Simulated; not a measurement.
**I(V) of Co(0001) / 6.5 Å vacuum / Co(0001)**

The cell holds 24 atoms: 24 Co. Cell: a = 2.505 Å, b = 2.505 Å, c = 65.482 Å, α = 90.0°, β = 90.0°, γ = 120.0°. It derives from Co. Regions: left lead, 12 atoms (12 Co); right lead, 12 atoms (12 Co). Vacuum lies along c.

```
method                                             : plane-wave DFT, PBE, PAW files, collinear spin; density and current solved under bias between two reservoirs (Landauer), atoms on ideal sites; PAW set soft_1 (and 1 further level or step)
program                                            : unnamed code
settings of one run                                : cutoff 420 eV, 9×9×1 k-mesh, Fermi-Dirac occupations, smearing width 0.1 eV, left face Co(0001), right face Co(0001), gap 6.5 A, plane to plane, alignment antiparallel, PAW set soft 1, starting moments on Co, summing to 0 μB
cost                                               : 2 runs, 75 min in all on 4 threads of Arm Neoverse V1, shared host (the runs of this entry)
notes                                              : The run is spin-polarised, with a total moment of 0.00 μB a cell (absolute 42.70). The program’s warnings: xc potential rough in thin density. One magnetic start was tried for each arrangement, and the two spins conduct in parallel without mixing.
conductance at 0 V, parallel moments               : 8.0e12 S/m²
current density at 0.2 V, parallel moments         : 9.82e11 A/m²
current density at 0.5 V, parallel moments         : 1.82e12 A/m²
current density at 1 V, parallel moments           : 3.74e12 A/m²
voltage drop at 1 V, parallel moments              : 0.997 V
tunnel magnetoresistance (at zero bias)            : 94.5 %
tunnel magnetoresistance (of the current at 0.2 V) : 33.8 %
tunnel magnetoresistance (of the current at 0.5 V) : 9.16 %
tunnel magnetoresistance (of the current at 1 V)   : 2.01 %
```

With parallel moments the junction passes 3.7e12 A/m² at 1 V and has a conductance of 8.0e12 S/m² at 0 V; the magnetoresistance at zero bias is 94 %. With 0.0056 G0 per surface cell the junction is in the tunnelling regime.

[Logs are printed without paths, hosts, clocks, repeated set-up lines and the standing remarks that a program may print on its own settings, such as how far it seeks lower states.]

[Hosts, paths, dates, database ids (printed as entryN), source tags and the programs' standing remarks are cut or masked in the printed files.]
